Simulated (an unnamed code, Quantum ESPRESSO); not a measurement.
# Ca(100), 7 layers: vacuum level and surface dipole, part 2 of 6

How much energy does it take to lift an electron out of Ca(100), 7 layers, and how far do the settings matter?

Quantum ESPRESSO 7.5; plane-wave DFT, PBE, GBRV ultrasoft pseudopotentials; cross-check by the unnamed code with PAW datasets.

So far. Step 2 (Relaxing the ions): The relaxation lowers the energy by 3 meV an atom. On the free atoms the largest force ends at 0.018 eV/Å.

### Step 3. Ground state

One self-consistent run gives the Fermi level and the density from which pp.x builds the potential.

Contents of scf.in:

```
&control
  prefix = 'scf'
  outdir = './out'
  pseudo_dir = './pseudo'
  calculation = 'scf'
  tprnfor = .true.
/
&system
  ibrav = 0
  nat = 7
  ntyp = 1
  ecutwfc = 40
  ecutrho = 200
  occupations = 'smearing'
  smearing = 'mv'
  degauss = 0.02
/
&electrons
  conv_thr = 1e-07
  mixing_beta = 0.4
  electron_maxstep = 120
  mixing_mode = 'local-TF'
/
ATOMIC_SPECIES
  Ca  40.0780  ca_pbe_v1.uspp.F.UPF
CELL_PARAMETERS angstrom
  3.94565583902094 0.00000000000000 0.00000000000000
  0.00000000000000 3.94565583902094 0.00000000000000
  0.00000000000000 0.00000000000000 32.74000000000000
ATOMIC_POSITIONS crystal
  Ca  0.000000000000 0.000000000000 0.251337991300
  Ca  0.500000000000 0.500000000000 0.331878784200
  Ca  0.000000000000 0.000000000000 0.414783139900
  Ca  0.500000000000 0.500000000000 0.500000000000
  Ca  0.000000000000 0.000000000000 0.585216860100
  Ca  0.500000000000 0.500000000000 0.668121215800
  Ca  0.000000000000 0.000000000000 0.748662008700
K_POINTS automatic
  8 8 1 0 0 0
```

The run is started by

```console
$ OMP_NUM_THREADS=1 mpirun -n 4 pw.x -nk 4 -in scf.in > scf.out
```

The log of the run:

```text
[banner, memory and clock lines left out]
Program PWSCF v.7.5 starts
[citation notice left out]

[...]
Message from routine setup:
[...]
bravais-lattice index     =            0
     lattice parameter (alat)  =       7.4562  a.u.
     unit-cell volume          =    3439.6454 (a.u.)^3
     number of atoms/cell      =            7
     number of atomic types    =            1
     number of electrons       =        70.00
     number of Kohn-Sham states=           42
     kinetic-energy cutoff     =      40.0000  Ry
     charge density cutoff     =     200.0000  Ry
     scf convergence threshold =      1.0E-07
     mixing beta               =       0.4000
     number of iterations used =            8  local-TF  mixing
     Exchange-correlation= SLA  PW   PBE  PBE
                           (   1   4   3   4   0   0   0)

[...]
PseudoPot. # 1 for Ca read from file:
     ./pseudo/ca_pbe_v1.uspp.F.UPF
     Pseudo is Ultrasoft + core correction, Zval = 10.0
     Generated by new atomic code, or converted to UPF format
     Using radial grid of  845 points,  6 beta functions with:
                l(1) =   0
                l(2) =   0
                l(3) =   1
                l(4) =   1
                l(5) =   2
                l(6) =   2
     Q(r) pseudized with  8 coefficients,  rinner =    1.500   1.500   1.500
                                                       1.500   1.500

     atomic species   valence    mass     pseudopotential
     Ca               10.00    40.07800     Ca( 1.00)

     16 Sym. Ops., with inversion, found

[...]
number of k points=    15  Marzari-Vanderbilt smearing, width (Ry)=  0.0200
[...]
Dense  grid:   164307 G-vectors     FFT dimensions: (  36,  36, 288)

     Smooth grid:   117397 G-vectors     FFT dimensions: (  32,  32, 250)

     Initial potential from superposition of free atoms

     starting charge      69.9618, renormalised to      70.0000

     negative rho (up, down):  2.190E-05 0.000E+00
     Starting wfcs are   70 randomized atomic wfcs

     Self-consistent Calculation

     iteration #  1     ecut=    40.00 Ry     beta= 0.40
     Davidson diagonalization with overlap
     ethr =  1.00E-02,  avg # of iterations =  3.2

     Threshold (ethr) on eigenvalues was too large:
     Diagonalizing with lowered threshold

     Davidson diagonalization with overlap
     ethr =  9.62E-04,  avg # of iterations =  4.5

     total energy              =    -524.44241564 Ry
     estimated scf accuracy    <       0.81264191 Ry

     iteration #  2     ecut=    40.00 Ry     beta= 0.40
[...]
total energy              =    -524.33377094 Ry
     estimated scf accuracy    <       0.60721520 Ry

     iteration #  3     ecut=    40.00 Ry     beta= 0.40
[...]
total energy              =    -524.37096558 Ry
     estimated scf accuracy    <       0.43492161 Ry

     iteration #  4     ecut=    40.00 Ry     beta= 0.40
[...]
total energy              =    -524.42185540 Ry
     estimated scf accuracy    <       0.13624755 Ry

     iteration #  5     ecut=    40.00 Ry     beta= 0.40
[...]
total energy              =    -524.41346129 Ry
     estimated scf accuracy    <       0.17721447 Ry

     iteration #  6     ecut=    40.00 Ry     beta= 0.40
[...]
total energy              =    -524.41247560 Ry
     estimated scf accuracy    <       0.07356109 Ry

[...]
iteration # 14     ecut=    40.00 Ry     beta= 0.40
[...]
negative rho (up, down):  2.385E-05 0.000E+00

[...]
total energy              =    -524.41037638 Ry
     estimated scf accuracy    <       0.00004580 Ry

     iteration # 15     ecut=    40.00 Ry     beta= 0.40
[...]
negative rho (up, down):  4.779E-06 0.000E+00

[...]
total energy              =    -524.41037727 Ry
     estimated scf accuracy    <       0.00001238 Ry

     iteration # 16     ecut=    40.00 Ry     beta= 0.40
[...]
negative rho (up, down):  2.027E-05 0.000E+00

[...]
total energy              =    -524.41037800 Ry
     estimated scf accuracy    <       0.00000031 Ry

     iteration # 17     ecut=    40.00 Ry     beta= 0.40
[...]
negative rho (up, down):  1.740E-05 0.000E+00

[...]
End of self-consistent calculation

          k = 0.0000 0.0000 0.0000 ( 14797 PWs)   bands (ev):

   -40.7727 -40.7727 -40.2657 -40.2283 -40.2275 -40.1001 -40.1001 -21.7943
   -21.7943 -21.6884 -21.6884 -21.6884 -21.6884 -21.2756 -21.2236 -21.2205
   -21.2205 -21.1931 -21.1784 -21.1784 -21.1724 -21.1724 -21.0869 -21.0861
   -21.0506 -21.0506 -21.0506 -21.0506  -2.0816  -1.8461  -1.4076  -0.8170
    -0.1225   0.5867   1.1592   2.3405   2.3602   2.3972   2.4622   2.6941
     3.0233   3.0292

          k = 0.0000 0.1250 0.0000 ( 14765 PWs)   bands (ev):

   -40.7722 -40.7722 -40.2650 -40.2277 -40.2270 -40.0996 -40.0996 -21.7933
   -21.7933 -21.6980 -21.6980 -21.6876 -21.6876 -21.2728 -21.2394 -21.2189
   -21.2125 -21.2015 -21.1838 -21.1809 -21.1774 -21.1722 -21.0857 -21.0855
   -21.0597 -21.0596 -21.0501 -21.0501  -1.9091  -1.6768  -1.2443  -0.6608
     0.0261   0.7273   1.2976   2.3644   2.3966   2.4519   2.4531   2.6614
     2.9568   3.0020

[...]
the Fermi energy is     1.8342 ev

!    total energy              =    -524.41037813 Ry
     estimated scf accuracy    <       0.00000003 Ry
     smearing contrib. (-TS)   =      -0.00283832 Ry
     internal energy E=F+TS    =    -524.40753981 Ry

     The total energy is F=E-TS. E is the sum of the following terms:
     one-electron contribution =   -2296.63576524 Ry
     hartree contribution      =    1142.17944838 Ry
     xc contribution           =     -82.35450527 Ry
     ewald contribution        =     712.40328233 Ry

     convergence has been achieved in  17 iterations

     negative rho (up, down):  1.740E-05 0.000E+00

     Forces acting on atoms (cartesian axes, Ry/au):

     atom    1 type  1   force =     0.00000000    0.00000000   -0.00052002
     atom    2 type  1   force =     0.00000000    0.00000000    0.00071697
     atom    3 type  1   force =     0.00000000    0.00000000    0.00205900
     atom    4 type  1   force =     0.00000000    0.00000000    0.00000000
     atom    5 type  1   force =     0.00000000    0.00000000   -0.00205900
     atom    6 type  1   force =     0.00000000    0.00000000   -0.00071697
     atom    7 type  1   force =     0.00000000    0.00000000    0.00052002

     Total force =     0.003170     Total SCF correction =     0.000538
     SCF correction compared to forces is large: reduce conv_thr to get better values

[...]
```

The run needed 17 iterations to bring the estimated error under 1e-07 Ry; the largest force on any atom, held or free, is 0.05 eV/Å.

### Step 4. Potential by pp.x

plot_num = 11 writes the bare and Hartree potential. It leaves out exchange and correlation, which fade slowly, so it flattens close to the surface.

Contents of pot.in:

```
&inputpp
  prefix = 'scf'
  outdir = './out'
  filplot = 'pot.dat'
  plot_num = 11
/
```

The run is started by

```console
$ OMP_NUM_THREADS=1 mpirun -n 4 pp.x -in pot.in > pot.out
```

The log of the run:

```text
[banner, memory and clock lines left out]
Program POST-PROC v.7.5 starts

          URL

     ./out/scf.save/

     IMPORTANT: XC functional enforced from input :
     Exchange-correlation= PBE
                           (   1   4   3   4   0   0   0)
     Any further DFT definition will be discarded
     Please, verify this is what you really want

     negative rho (up, down):  1.740E-05 0.000E+00

     Calling punch_plot, plot_num =  11
     Writing data to file  pot.dat
     Message from routine chdens:
     namelist plot not found or invalid, exiting
```

Read from the output:

| Quantity | Value |
| --- | --- |
| work function of the upper face | 2.751 eV |
| slope of the potential above | 0.002315 eV/Å |
| upper vacuum line continued to the top atoms, over the Fermi level | 2.739 eV |
| work function of the lower face | 2.751 eV |
| slope of the potential below | -0.001509 eV/Å |
| lower vacuum line continued to the bottom atoms, over the Fermi level | 2.743 eV |

The potential energy, planar mean oscillates, so the rows of the table below give means over windows of 2.73 Å about each position, cut where the curve ends. Its maxima inside the range that stand out by 2 % of the span (Å: eV): 9.5: 0.390, 12.2: 0.524, 15.0: 0.742, 17.7: 0.742, 20.6: 0.524, 23.2: 0.390. Its minima: 8.2: -9.51, 10.9: -9.10, 13.5: -9.18, 16.4: -9.29, 19.2: -9.18, 21.8: -9.10, 24.6: -9.51.

Electrostatic potential energy of an electron; zero at the Fermi level. Potential energy, planar mean against z; means over each step:

z (Å), potential energy, planar mean (eV) and a bar from the least value:
```
     1.36       2.75 ##############################
     4.09       2.72 ##############################
     6.82      -0.59 ###############
     9.55      -3.76 
    12.28      -3.40 ##
    15.01      -3.09 ###
    17.74      -3.09 ###
    20.47      -3.40 ##
    23.20      -3.76 
    25.93      -0.51 ###############
    28.66       2.73 ##############################
    31.39       2.75 ##############################
```

Electrostatic potential energy in the ca plane at fractional y = 0.000, with atoms of Ca within 0.2 Å of it. With pseudopotentials it is smooth inside the atoms' cores, unlike the true potential.

Ten even steps from '0' (-75 eV) to '9' (3 eV), each cell a mean:
```
00489999999998400379999999987200489999999999
45789999999998755789999999998645789999999999
88999999999999888899999999999888899999999999
99999999999999999999999999999999999999999999
99999999999999999999999999999999999999999999
99999999999999999999999999999999999999999999
99999999999999999999999999999999999999999999
77899999999999877889999999998777899999999999
12689999999998521489999999997412689999999999
00389999999997300178999999986100379999999999
```
Columns run along c (16.0 Å, from fractional 0.41 to 0.90 of the cell; values clipped at the 3rd and 97th percentile), rows up along a (3.9 Å). Atoms in or near the plane, at fractional coordinates: Ca at (0.41, 0.00), Ca at (0.59, 0.00), Ca at (0.75, 0.00).

A straight line through the vacuum has a slope of 2 meV/Å; the tail of the density may enter that fit.

### Step 5. Planar and running averages

A running mean over one period damps the atomic wiggles and leaves the mean of this pseudopotential's potential.

Contents of avg.in:

```
1
pot.dat
1.0
469
3
5.2723358877
```

The run is started by

```console
$ OMP_NUM_THREADS=1 average.x < avg.in > avg.out
```

The log of the run:

```text
[banner, memory and clock lines left out]
Program AVERAGE v.7.5 starts

          URL

     Reading header from file  pot.dat
     Reading data from file  pot.dat
     Output written to file avg.dat

[...]
```

This step gave:

- average.x's running mean inside the slab, on the run's own zero: -1.438 eV
- mean potential by an exact Fourier window inside the slab, on the run's own zero: -1.437 eV

The potential energy (planar mean) oscillates, so the rows of the table below give means over windows of 2.72 Å about each position, cut where the curve ends. Its maxima inside the range that stand out by 2 % of the span (Å: eV): 9.6: 0.391, 12.2: 0.540, 15.0: 0.741, 17.8: 0.743, 20.5: 0.540, 23.2: 0.391. Its minima: 8.2: -9.54, 10.9: -9.14, 13.6: -9.22, 16.4: -9.26, 19.1: -9.22, 21.8: -9.14, 24.5: -9.54.

Electrostatic potential energy of an electron; zero at the Fermi level; window 2.7900 Å. Potential energy against z; means over each step:

```
z (Å)  planar mean (eV)  running mean (eV)
 1.36              2.75               2.75
 4.08              2.72               2.69
 6.80            -0.474             -0.564
 9.52             -3.74              -3.58
12.24             -3.38              -3.36
14.96             -3.07              -3.23
17.68             -3.07              -3.23
20.40             -3.38              -3.36
23.12             -3.73              -3.58
25.84            -0.918             -0.784
28.56              2.72               2.67
31.28              2.75               2.75
```

Where the running mean is not flat inside, average.x's window, rounded to the grid, doesn't match the spacings there.

### Step 6. Density by pp.x

The density shows how far the electrons spill into the vacuum.

Contents of rho.in:

```
&inputpp
  prefix = 'scf'
  outdir = './out'
  filplot = 'rho.dat'
  plot_num = 0
/
```

The run is started by

```console
$ OMP_NUM_THREADS=1 mpirun -n 4 pp.x -in rho.in > rho.out
```

The log of the run:

```text
[banner, memory and clock lines left out]
Program POST-PROC v.7.5 starts

          URL

     ./out/scf.save/

     IMPORTANT: XC functional enforced from input :
     Exchange-correlation= PBE
                           (   1   4   3   4   0   0   0)
     Any further DFT definition will be discarded
     Please, verify this is what you really want

     negative rho (up, down):  1.740E-05 0.000E+00

     Calling punch_plot, plot_num =   0
     Writing data to file  rho.dat
     Message from routine chdens:
     namelist plot not found or invalid, exiting
```

This step gave:

```
electrons by integration : 70.00 e
```

The valence density, planar mean oscillates, so the rows of the table below give means over windows of 2.73 Å about each position, cut where the curve ends. Its maxima inside the range that stand out by 2 % of the span (Å: e/Å³): 8.2: 0.510, 10.9: 0.511, 13.5: 0.510, 16.4: 0.509, 19.2: 0.510, 21.8: 0.511, 24.6: 0.510. Its minima: 9.5: 0.0613, 12.3: 0.0561, 15.0: 0.0537, 17.7: 0.0537, 20.5: 0.0561, 23.2: 0.0613.

Mean over planes. Valence density, planar mean against z; means over each step:

```
z (Å)  valence density, planar mean (e/Å³)
 1.36                               2.9e-6
 4.09                               5.6e-4
 6.82                                0.109
 9.55                                0.253
12.28                                0.238
15.01                                0.224
17.74                                0.224
20.47                                0.238
23.20                                0.253
25.93                                0.106
28.66                               5.4e-4
31.39                               2.9e-6
```

Valence density in the ca plane at fractional y = 0.000, with atoms of Ca within 0.2 Å of it. It is the smooth field of the valence electrons, not physical close to the nuclei.

Values in e/Å³, 6 rows by 16 columns, each cell a mean:
```
3.1 0.2 0.0 0.0 0.1 2.7 1.6 0.1 0.1 0.1 1.5 2.8 0.1 0.0 0.0 0.0
0.2 0.1 0.1 0.1 0.1 0.2 0.1 0.1 0.1 0.1 0.1 0.2 0.0 0.0 0.0 0.0
0.1 0.1 0.0 0.0 0.1 0.1 0.1 0.1 0.1 0.1 0.1 0.0 0.0 0.0 0.0 0.0
0.1 0.1 0.1 0.0 0.1 0.1 0.1 0.1 0.1 0.1 0.1 0.1 0.0 0.0 0.0 0.0
0.8 0.1 0.0 0.0 0.1 0.7 0.4 0.1 0.1 0.1 0.3 0.7 0.0 0.0 0.0 0.0
3.5 0.3 0.0 0.0 0.1 3.1 2.2 0.1 0.1 0.1 2.0 3.2 0.2 0.0 0.0 0.0
```
Columns run along c (16.0 Å, from fractional 0.41 to 0.90 of the cell), rows up along a (3.9 Å). Atoms in or near the plane, at fractional coordinates: Ca at (0.41, 0.00), Ca at (0.59, 0.00), Ca at (0.75, 0.00).

The density integrates to 70.000 electrons, as the 70 of the input ask.

(Part 2 of 6 ends here.)

[Logs are printed without paths, hosts, clocks, repeated set-up lines and the standing remarks that a program may print on its own settings, such as how far it seeks lower states.]

[Hosts, paths, dates, database ids (printed as entryN), source tags and the programs' standing remarks are cut or masked in the printed files.]

[Maps of the electrostatic potential energy from the unnamed code leave out the sawtooth potential of an applied field or a dipole correction, so their vacuum need not be flat; planar profiles and work functions include it.]
